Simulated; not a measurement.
# The 2H-VSe2 bilayer (2H stacking) between two gates

Aim: screening and gap of the neutral 2H-VSe2 bilayer (2H stacking) between oppositely charged gates.

Program: an electronic-structure code. Level of theory: plane-wave DFT, PBEsol-D3(BJ), built-in PAW. Results are calculated unless marked as measured.

## 1. The starting structure

The cell holds 6 atoms: 4 Se and 2 V. Its edges and angles: a = 3.330 Å, b = 3.330 Å, c = 51.184 Å, α = 90.0°, β = 90.0°, γ = 120.0°. Regions: layer 1: 2H-VSe2, 3 atoms (2 Se and 1 V); layer 2: 2H-VSe2, 3 atoms (2 Se and 1 V). Vacuum lies along c.

## 2. Relaxation

The starting cell is a guess, so the in-plane lattice and the atoms are relaxed first, with the slab cut off from its images along the normal.

The input, input.yaml:

```yaml
crystal:
  lattice:
    - [3.33, 0.0, 0.0]
    - [-1.665, 2.8838645946, 0.0]
    - [0.0, 0.0, 51.183533776]
  atoms:
    - { symbol: Se, position: [0.3333333333, 0.6666666667, 0.4014963111] }
    - { symbol: V, position: [0.0, 0.0, 0.4356065671], spin: 1.0 }
    - { symbol: Se, position: [0.3333333333, 0.6666666667, 0.4697168233] }
    - { symbol: Se, position: [0.0, 0.0, 0.5302831767] }
    - { symbol: V, position: [0.3333333333, 0.6666666667, 0.5643934329], spin: 1.0 }
    - { symbol: Se, position: [0.0, 0.0, 0.5985036889] }
  periodic: [true, true, false]
magnetization:
  spin_polarized: true
kpoints:
  mp_grid: { grid: [12, 12, 1] }
hamiltonian:
  xc: pbesol
  dispersion: d3bj
scf:
  occupations: { method: fermi_dirac, width: 0.05 }
  convergence: { dr2_threshold: 1.0e-09 }
relax:
  f_tol: 0.004
  max_steps: 90
  cell: {}
output:
  write_potential: true
  write_density: true
  volumetric_format: npy
```

Run with:

```bash
> dft run input.yaml --threads 4 --pin off --max-ram 12288MiB --backend cpu --events-out ev --progress --plain --runs-dir out
```

Numbers of over 12 decimals in the logs are rounded to 6 here.

Output:

```text
Warning: relax.cell: scf.convergence.dr2_threshold = 1e-9 eV is looser than the 1.48754800004e-10 eV advised for a relaxation that steers and ends on the stress (1e-10 eV for each atom of the cell: 6, times the square of relax.cell.stress_2d_tol = 0.05 N/m over 20.1 Å (the atoms' height at the walk's start and 5 Å past either face), 2.490e-2 GPa, over a crystal's default 0.05). What an SCF threshold leaves in a stress goes as its square root, and in the free energy as the threshold itself, and one threshold admits the most on a small cell: [figures from the program's tests cut] Set scf.convergence.dr2_threshold to 1.48754800004e-10 eV or tighter. [rest of the remark cut]
Engine: dft, aarch64-unknown-linux-gnu
Pseudopotentials: kind: paw
Pseudopotential: Se, paw, valence charge 16, recommended cutoff 420 eV (normal), Se.paw
Pseudopotential: V, paw, valence charge 13, recommended cutoff 420 eV (normal), V.paw
Functional definition: PBEsol
  exchange = pbesol_x
  correlation = pbesol_c
Crystal: 6 atoms, lattice volume = 491.529 Å³
Basis set: ecut = 420 eV, 9723 PW (Γ), exchange–correlation on 48×48×720 points (8 copies of the dense FFT grid, shifted against one another)
Bands: 56, of which v1, the nominal top of the filled ones, is band 45 counted from 1 (44 counted from 0)
Symmetry: 12 space group operations
Space group: P-3m1 (ITA 164), of the structure as read, at distance tolerance 7.9e-5 Å
Magnetic group: BNS 164.85 (UNI 1315), of the structure as read, at distance tolerance 7.9e-5 Å
k-points: 19 of 144
Non-local potential: Se, projectors of the file, l = 0: 2, l = 1: 2, l = 2: 3, l = 3: 1
Non-local potential: V, projectors of the file, l = 0: 3, l = 1: 2, l = 2: 3, l = 3: 1
PAW form: soft (Blöchl's): semilocal exchange-correlation on the pseudo side does not see the compensation charge
PAW frozen core: Se, regenerated for the run's functional, and the local potential with it (the file was generated under x = pbe(κ = 0.804, μ = 0.219515), c = pbe(β = 0.066725))
PAW frozen core: V, regenerated for the run's functional, and the local potential with it (the file was generated under x = pbe(κ = 0.804, μ = 0.219515), c = pbe(β = 0.066725))
PAW one-centre angular grid: Se, 590 points (default); XC on 64 Gauss nodes
PAW one-centre angular grid: V, 590 points (default); XC on 64 Gauss nodes
Initial density: superposition of atomic densities (neutral atoms: chi_scale 0, normalization atom)
Starting moments: Σ|m| = 2 μB on 2 of 6 sites
Initial wavefunctions: pseudopotential atomic-orbital guess
Functional: x = pbesol(κ = 0.804, μ = 0.123457), c = pbesol(β = 0.046)
SCF iter   1: F=—  HF=-27474.073925 eV  |F-HF|=—  |Δ(HF+E_count)|=         —  Δρ=1.37e-2 (↑1.37e-2 ↓1.08e-2)  dr2=3.26e0  dr2_m=5.59e-2  M=1.652 μB ∫|m|=2.075 μB  β_m=0.30  ethr=3.10e-3  ⟨swp⟩=16.7  Hψ=11835  notcnv=0
Mixer restart at iter 1: flushing history
preconditioner: auto → LDOS  [metal: Δε(μ)=0.062 eV  Ē_g=7.647 eV  σ=0.050 eV  W_gap=0.30  n_scr=32 (ndim 8)  ℏωp=9.8 eV  f_vac=0.729  D(μ)=2.24/eV (n_scr^D=14)]
spin=Collinear: LDOS preconditioning applied to the charge; magnetization (m = ρ↑ − ρ↓) channel mixes plain (no charge-response kernel on spin).
SCF iter   2: F=—  HF=-27472.920833 eV  |F-HF|=—  |Δ(HF+E_count)|=    1.15e0  Δρ=6.32e-3 (↑6.32e-3 ↓6.19e-3)  dr2=6.59e-1  dr2_m=2.12e-2  M=1.706 μB ∫|m|=2.160 μB  β_m=0.39  ethr=3.10e-3  ⟨swp⟩=3.0  Hψ=3875  notcnv=0  defer=76
SCF iter   3: F=—  HF=-27472.742413 eV  |F-HF|=—  |Δ(HF+E_count)|=   1.78e-1  Δρ=2.90e-3 (↑1.95e-3 ↓2.90e-3)  dr2=6.25e-2  dr2_m=6.47e-3  M=1.761 μB ∫|m|=2.247 μB  β_m=0.54  ethr=7.32e-4  ⟨swp⟩=2.7  Hψ=3191  notcnv=0  defer=76
SCF iter   4: F=—  HF=-27472.809897 eV  |F-HF|=—  |Δ(HF+E_count)|=         —  Δρ=2.09e-3 (↑1.55e-3 ↓2.09e-3)  dr2=1.76e-2  dr2_m=1.36e-2  M=1.887 μB ∫|m|=2.529 μB  β_m=0.54  ethr=6.95e-5  ⟨swp⟩=3.0  Hψ=4083  notcnv=0  defer=76
SCF iter   5: F=—  HF=-27472.817569 eV  |F-HF|=—  |Δ(HF+E_count)|=   7.67e-3  Δρ=1.46e-3 (↑1.46e-3 ↓1.28e-3)  dr2=1.31e-2  dr2_m=8.00e-3  M=1.921 μB ∫|m|=2.636 μB  β_m=0.77  ethr=1.95e-5  ⟨swp⟩=2.5  Hψ=3039  notcnv=0  defer=76
SCF iter   6: F=—  HF=-27472.819145 eV  |F-HF|=—  |Δ(HF+E_count)|=         —  Δρ=9.10e-4 (↑9.10e-4 ↓7.14e-4)  dr2=2.48e-2  dr2_m=2.51e-3  M=1.933 μB ∫|m|=2.717 μB  β_m=0.77  ethr=1.45e-5  ⟨swp⟩=2.9  Hψ=3253  notcnv=0  defer=76
SCF iter   7: F=—  HF=-27472.818811 eV  |F-HF|=—  |Δ(HF+E_count)|=   3.34e-4  Δρ=2.94e-4 (↑2.94e-4 ↓2.67e-4)  dr2=1.93e-2  dr2_m=1.06e-5  M=1.944 μB ∫|m|=2.770 μB  β_m=0.55  ethr=1.45e-5  ⟨swp⟩=1.8  Hψ=2726  notcnv=0  defer=76
SCF iter   8: F=—  HF=-27472.818167 eV  |F-HF|=—  |Δ(HF+E_count)|=   6.44e-4  Δρ=2.49e-4 (↑2.49e-4 ↓1.75e-4)  dr2=4.02e-3  dr2_m=1.22e-4  M=1.948 μB ∫|m|=2.786 μB  β_m=0.77  ethr=1.45e-5  ⟨swp⟩=1.8  Hψ=2436  notcnv=0  defer=76
SCF iter   9: F=—  HF=-27472.818153 eV  |F-HF|=—  |Δ(HF+E_count)|=   1.34e-5  Δρ=1.02e-4 (↑1.02e-4 ↓9.68e-5)  dr2=1.33e-3  dr2_m=2.30e-5  M=1.946 μB ∫|m|=2.778 μB  β_m=0.59  ethr=4.46e-6  ⟨swp⟩=2.9  Hψ=3001  notcnv=0  defer=76
SCF iter  10: F=—  HF=-27472.818083 eV  |F-HF|=—  |Δ(HF+E_count)|=   7.07e-5  Δρ=8.45e-5 (↑8.45e-5 ↓5.88e-5)  dr2=4.46e-4  dr2_m=1.61e-5  M=1.946 μB ∫|m|=2.779 μB  β_m=0.76  ethr=1.48e-6  ⟨swp⟩=2.0  Hψ=2626  notcnv=0  defer=76
SCF iter  11: F=—  HF=-27472.818062 eV  |F-HF|=—  |Δ(HF+E_count)|=   2.03e-5  Δρ=2.43e-5 (↑2.43e-5 ↓1.64e-5)  dr2=3.71e-5  dr2_m=1.34e-6  M=1.947 μB ∫|m|=2.781 μB  β_m=0.64  ethr=4.95e-7  ⟨swp⟩=2.1  Hψ=2758  notcnv=0  defer=76
SCF iter  12: F=—  HF=-27472.818060 eV  |F-HF|=—  |Δ(HF+E_count)|=   2.17e-6  Δρ=6.49e-6 (↑6.49e-6 ↓5.59e-6)  dr2=2.65e-6  dr2_m=1.24e-7  M=1.947 μB ∫|m|=2.782 μB  β_m=0.72  ethr=4.12e-8  ⟨swp⟩=2.3  Hψ=2800  notcnv=0  defer=76
SCF iter  13: F=—  HF=-27472.818060 eV  |F-HF|=—  |Δ(HF+E_count)|=   9.99e-8  Δρ=1.38e-6 (↑1.38e-6 ↓8.05e-7)  dr2=2.47e-8  dr2_m=3.92e-9  M=1.947 μB ∫|m|=2.783 μB  β_m=0.70  ethr=2.95e-9  ⟨swp⟩=2.9  Hψ=3137  notcnv=0  defer=76
SCF iter  14: F=—  HF=-27472.818060 eV  |F-HF|=—  |Δ(HF+E_count)|=   2.30e-8  Δρ=3.06e-7 (↑2.79e-7 ↓3.06e-7)  dr2=3.70e-9  dr2_m=2.16e-10  M=1.947 μB ∫|m|=2.783 μB  β_m=0.64  ethr=2.74e-11  ⟨swp⟩=3.6  Hψ=4231  notcnv=0  defer=76
SCF iter  15: F=—  HF=-27472.818060 eV  |F-HF|=—  |Δ(HF+E_count)|=   3.80e-9  Δρ=1.78e-7 (↑1.78e-7 ↓1.09e-7)  dr2=1.68e-10  dr2_m=6.01e-11  M=1.947 μB ∫|m|=2.783 μB  β_m=0.63  ethr=4.11e-12  ⟨swp⟩=3.2  Hψ=3669  notcnv=0  defer=76
[...]
relax step   7: F+E_penalty+E_count = -27473.78766606 eV  Δ(F+E_penalty+E_count) = -2.982e-5 eV  max|allowed force component| = 1.034e-3 eV/Å  Δτ_max = 0.0029 Å  P = -0.005 N/m  Ω = 461.418 Å³  energy of the carried Pulay correction = +1.124e-3 eV  fix = [c, alpha, beta]  reactions: c -0.000 N/m  (7 SCF iters, accepted)
Initial wavefunctions: pseudopotential atomic-orbital guess (no wavefunctions were taken with the density)
iter 1 solved again at ethr=2.61e-7 eV; its pass at ethr=3.10e-3 eV (dr2=2.35e-4 eV) is discarded
SCF iter   1: F=—  HF=-27473.786537 eV  |F-HF|=—  |Δ(HF+E_count)|=         —  Δρ=1.64e-5 (↑1.63e-5 ↓1.64e-5)  dr2=1.87e-6  dr2_m=3.24e-8  M=1.563 μB ∫|m|=1.833 μB  β_m=0.65  ethr=2.61e-7  ⟨swp⟩=6.1  Hψ=20411  notcnv=0
preconditioner: auto → LDOS  [metal: Δε(μ)=0.007 eV  Ē_g=7.991 eV  σ=0.050 eV  W_gap=0.04  n_scr=26 (ndim 8)  ℏωp=10.1 eV  f_vac=0.749  D(μ)=2.59/eV (n_scr^D=16)]
spin=Collinear: LDOS preconditioning applied to the charge; magnetization (m = ρ↑ − ρ↓) channel mixes plain (no charge-response kernel on spin).
SCF iter   2: F=—  HF=-27473.786445 eV  |F-HF|=—  |Δ(HF+E_count)|=   9.17e-5  Δρ=8.20e-6 (↑8.20e-6 ↓7.04e-6)  dr2=5.17e-7  dr2_m=9.17e-9  M=1.563 μB ∫|m|=1.833 μB  β_m=0.50  ethr=2.08e-9  ⟨swp⟩=3.8  Hψ=4970  notcnv=0
SCF iter   3: F=—  HF=-27473.786445 eV  |F-HF|=—  |Δ(HF+E_count)|=   3.22e-9  Δρ=3.25e-6 (↑2.81e-6 ↓3.25e-6)  dr2=6.47e-8  dr2_m=1.03e-9  M=1.563 μB ∫|m|=1.833 μB  β_m=0.55  ethr=5.75e-10  ⟨swp⟩=4.0  Hψ=4784  notcnv=0
SCF iter   4: F=—  HF=-27473.786445 eV  |F-HF|=—  |Δ(HF+E_count)|=   1.48e-7  Δρ=1.06e-6 (↑7.74e-7 ↓1.06e-6)  dr2=6.45e-9  dr2_m=1.13e-9  M=1.563 μB ∫|m|=1.833 μB  β_m=0.59  ethr=7.19e-11  ⟨swp⟩=2.8  Hψ=4162  notcnv=0
SCF iter   5: F=—  HF=-27473.786445 eV  |F-HF|=—  |Δ(HF+E_count)|=   5.80e-8  Δρ=5.39e-7 (↑4.20e-7 ↓5.39e-7)  dr2=1.42e-9  dr2_m=5.72e-10  M=1.563 μB ∫|m|=1.833 μB  β_m=0.73  ethr=7.17e-12  ⟨swp⟩=3.0  Hψ=3317  notcnv=0
SCF iter   6: F=—  HF=-27473.786445 eV  |F-HF|=—  |Δ(HF+E_count)|=   2.69e-8  Δρ=2.26e-7 (↑2.26e-7 ↓1.57e-7)  dr2=1.87e-10  dr2_m=1.34e-10  M=1.563 μB ∫|m|=1.833 μB  β_m=0.76  ethr=1.58e-12  ⟨swp⟩=3.1  Hψ=3294  notcnv=0
SCF iter   7: F=-27473.786445 eV  HF=-27473.786445 eV  |F-HF|=1.05e-9  |Δ(HF+E_count)|=   1.76e-9  Δρ=1.11e-7 (↑8.28e-8 ↓1.11e-7)  dr2=2.75e-10  dr2_m=1.39e-12  M=1.563 μB ∫|m|=1.833 μB  ethr=1.00e-12  ⟨swp⟩=11.9  Hψ=14684  notcnv=0
SCF 8 converged in 7 iterations: F = -27473.786445 eV  dr2 = 2.75e-10
relax step   8: F+E_penalty+E_count = -27473.78644517 eV  Δ(F+E_penalty+E_count) = +1.221e-3 eV  max|allowed force component| = 7.979e-4 eV/Å  Δτ_max = 0.0000 Å  P = -0.001 N/m  Ω = 461.418 Å³  fix = [c, alpha, beta]  reactions: c -0.000 N/m  stress off target by 1.04e-3 N/m on what of the cell is left free  SCF on the basis re-selected at this cell (its energy is not comparable with the rows above)  (7 SCF iters)
basis re-selected at this cell: Δ(F+E_penalty+E_count) = +1.221e-3 eV, ΔP = +0.004 N/m vs the last step (what re-selecting the basis moved, of the pressure what is left beyond the Pulay correction that the steps carried, after the strain that the cell walked since its last selection, with what the two solves' SCF thresholds leave and, on support functions, any second-order correction that the steps lacked; it is no m [...]
WARN: The output density's exchange-correlation potential varies sharply where the density is thin. Do not read a vacuum level from v_tot or v_xc, or from such a field of the output density. On a cell that repeats whose density bears no net charge and no dipole along the vacuum's axis use v_es (v_loc + v_h of the components); under efield.dipole_correction with no amplitude use v_es + v_field, which holds any externa [...]
an SCF from antiferromagnetic starting moments (0.00, -1.00, 0.00, 0.00, 1.00, 0.00 Bohr magnetons, atom by atom) was not made, so that it is not known whether that order lies lower: the deck asks for what bars it, or types moments that do (magnetization.spin_polarized, in the input reference, names some of the keys), or the run goes by scf.lower_state_search: light, the default, which as a rule tries one only behind [...]
SCF converged after 7 iterations
Magnetization: 1.5628 μB (45.7814 up, 44.2186 down)
Absolute magnetization: 1.8276 μB (∫|ρ↑−ρ↓|, with the PAW one-centre terms)
Spin contamination: 0.0331 ħ² per cell (⟨S²⟩ above its minimum at these occupations)
Per-site moments (μB) at R_I (Å): [(-0.019171, 1.014139), (0.661202, 1.008285), (-0.023802, 1.008285), (-0.023802, 1.008285), (0.661202, 1.008285), (-0.019171, 1.014139)]
Free energy (F): -27473.786445 eV
Harris-Foulkes:  -27473.786445 eV  (|F-HF|=1.05e-9)
Internal energy: -27473.764620 eV  (E = F + TS)
E sigma→0 (E₀):  -27473.775533 eV
Entropy (-TS):   -0.021825 eV (-3.637 meV/atom)
Fermi energy:    -5.478095 eV
--- Per-component energies (eV) ---
  E_band       = -3266.393652
  E_kinetic    = 1153.626211
  E_local      = -740381.172463  (includes V_loc(G=0)·N_el)
  E_nonlocal   = -2457.972955
  E_hartree    = 369334.939703
  E_xc         = -675.819567
  E_vxc        = -726.668006  (∫ρ·V_xc dr)
  E_paw        = -9644.582788  (= ΣΔE_a)
  E_vpaw       = 475.912680  (= ΣTr[D̂ρ^β])
  E_aug_tail   = -0.001826  (compensation charges beyond the density's cutoff)
  E_ewald      = 355194.995260
  E_disp       = -2.109354  (pairwise vdW)
  E_core_change = 4.333160  (= ΣΔE_core)
  E_smearing   = -0.021825  (= −TS)
  E_closure    = 0.000000  (closes the sum)
  Σ components = -27473.786445   (vs F -27473.786445, Δ=0.00e0)
--- Forces (eV/Å), atoms counted from 1 ---
  atom   1  Se     0.00000000    -0.00000000     0.00025601
  atom   2  V      0.00000000     0.00000000    -0.00007982
  atom   3  Se     0.00000000    -0.00000000    -0.00079787
  atom   4  Se    -0.00000000     0.00000000     0.00079787
  atom   5  V     -0.00000000    -0.00000000     0.00007982
  atom   6  Se    -0.00000000     0.00000000    -0.00025601
  max |Σ_I F_I| component: 9.25e-18 eV/Å
--- 2D stress c σ (N/m, compression-positive) ---
       -0.001037       0.000000      -0.000000
       -0.000000      -0.001037      -0.000000
       -0.000000      -0.000000      -0.000000
  P = ½ c Tr σ = -0.0010 N/m
--- Band table (eV; the first three rows and the last of 38) ---
  k-point 0 ↑: bands = [... 41 lower, -6.1411, -6.1000, -6.1000, -5.6763, -4.9027, -2.6100, -2.6100, -2.4683, ... 7 higher]
  k-point 1 ↑: bands = [... 41 lower, -6.2325, -6.1781, -6.0555, -5.6797, -5.0412, -2.8923, -2.8532, -2.8240, ... 7 higher]
  k-point 2 ↑: bands = [... 41 lower, -6.5561, -6.5055, -6.1374, -5.7524, -5.4852, -3.5738, -3.4483, -3.3283, ... 7 higher]
  k-point 18 ↓: bands = [... 41 lower, -8.3442, -6.8546, -6.8546, -4.8009, -4.6686, -3.6159, -3.6159, -3.3466, ... 7 higher]
  the weakly bound empty levels are not read free of the cell's end (no_gap_told)
--- Relaxed structure (7 steps of the walk, 7 accepted, 1 SCFs on fresh bases) ---
  F+E_penalty+E_count = -27473.78644517 eV   max|allowed force component| = 7.979e-4 eV/Å   (the final SCF, on the basis selected at the relaxed cell)
  cell:  # Å, volume = 461.4179 Å³
    - [3.226389, 0.0, 0]
    - [-1.613195, 2.794135, 0]
    - [0, 0, 51.183533776]
  atoms:
    - { symbol: Se, position: [0.333333, 0.666667, 0.410095] }
    - { symbol: V, position: [1.5891761189919865e-17, -5.0885221963063406e-17, 0.441443] }
    - { symbol: Se, position: [0.333333, 0.666667, 0.472365] }
    - { symbol: Se, position: [6.2394284212238015e-18, -5.0885221963063406e-17, 0.527635] }
    - { symbol: V, position: [0.333333, 0.666667, 0.558557] }
    - { symbol: Se, position: [-5.302819917146221e-19, -5.0885221963063406e-17, 0.589905] }
```

It took 2.6 min on 4 threads of Arm Neoverse V1, shared host; peak memory 1.5 GiB; 10 min of CPU time.

The steps of the relaxation:

```csv
step,energy less that of the first step (eV),largest force component (eV/Å),volume (Å³)
1,0.0000,2.0310,491.53
2,-0.7966,0.3132,482.34
3,-0.9459,0.1425,463.80
4,-0.9560,0.1967,459.74
5,-0.9694,0.0373,461.61
6,-0.9696,0.0173,461.51
7,-0.9696,0.0010,461.42
8*,-0.9684,0.0008,461.42
```

Relaxation steps marked * repeat the geometry before them on a plane-wave basis chosen anew for their cell, so energy and pressure can jump there.

Forces are held to the 12 operations that the run works with; a distortion that breaks them can't arise in this run.

```csv
cell as run,before,after,change
a (Å),3.330,3.226,-3.1 %
b (Å),3.330,3.226,-3.1 %
```

The atoms that moved most (Å, along periodic axes as changes of fractional coordinates times the final cell, across vacuum about the mean position):

```csv
atom,dx,dy,dz,length
Se1,0.000,0.000,0.440,0.440
Se6,0.000,0.000,-0.440,0.440
V5,0.000,0.000,-0.299,0.299
V2,0.000,0.000,0.299,0.299
Se4,0.000,0.000,-0.136,0.136
Se3,0.000,0.000,0.136,0.136
```

The relaxed structure:

```xyz
6
Lattice="3.2264 0.0000 0.0000 -1.6132 2.7941 0.0000 0.0000 0.0000 51.1835" Properties=species:S:1:pos:R:3
Se    0.0000    1.8628   20.9901
V     0.0000    0.0000   22.5946
Se    0.0000    1.8628   24.1773
Se    0.0000    0.0000   27.0062
V     0.0000    1.8628   28.5889
Se    0.0000    0.0000   30.1934
```

This step gave:

* energy at zero smearing: -27473.7755 eV
* total moment: 1.563 μB
* site moments: -0.01917, 0.6612, -0.02380, -0.02380, 0.6612, -0.01917 μB

Site moment by atom:

```csv
atom,site moment (μB)
Se1,-0.019
V2,0.661
Se3,-0.024
Se4,-0.024
V5,0.661
Se6,-0.019
```

The lattice constant a goes from 3.330 to 3.226 Å.

(Continued in part 2 of 3.)

[Logs are printed without paths, hosts, clocks, repeated set-up lines and the standing remarks that a program may print on its own settings, such as how far it seeks lower states.]

[Hosts, paths, dates, database ids (printed as entryN), source tags and the programs' standing remarks are cut or masked in the printed files.]

[Maps of the electrostatic potential energy from the program leave out the sawtooth potential of an applied field or a dipole correction, so their vacuum need not be flat; planar profiles and work functions include it.]
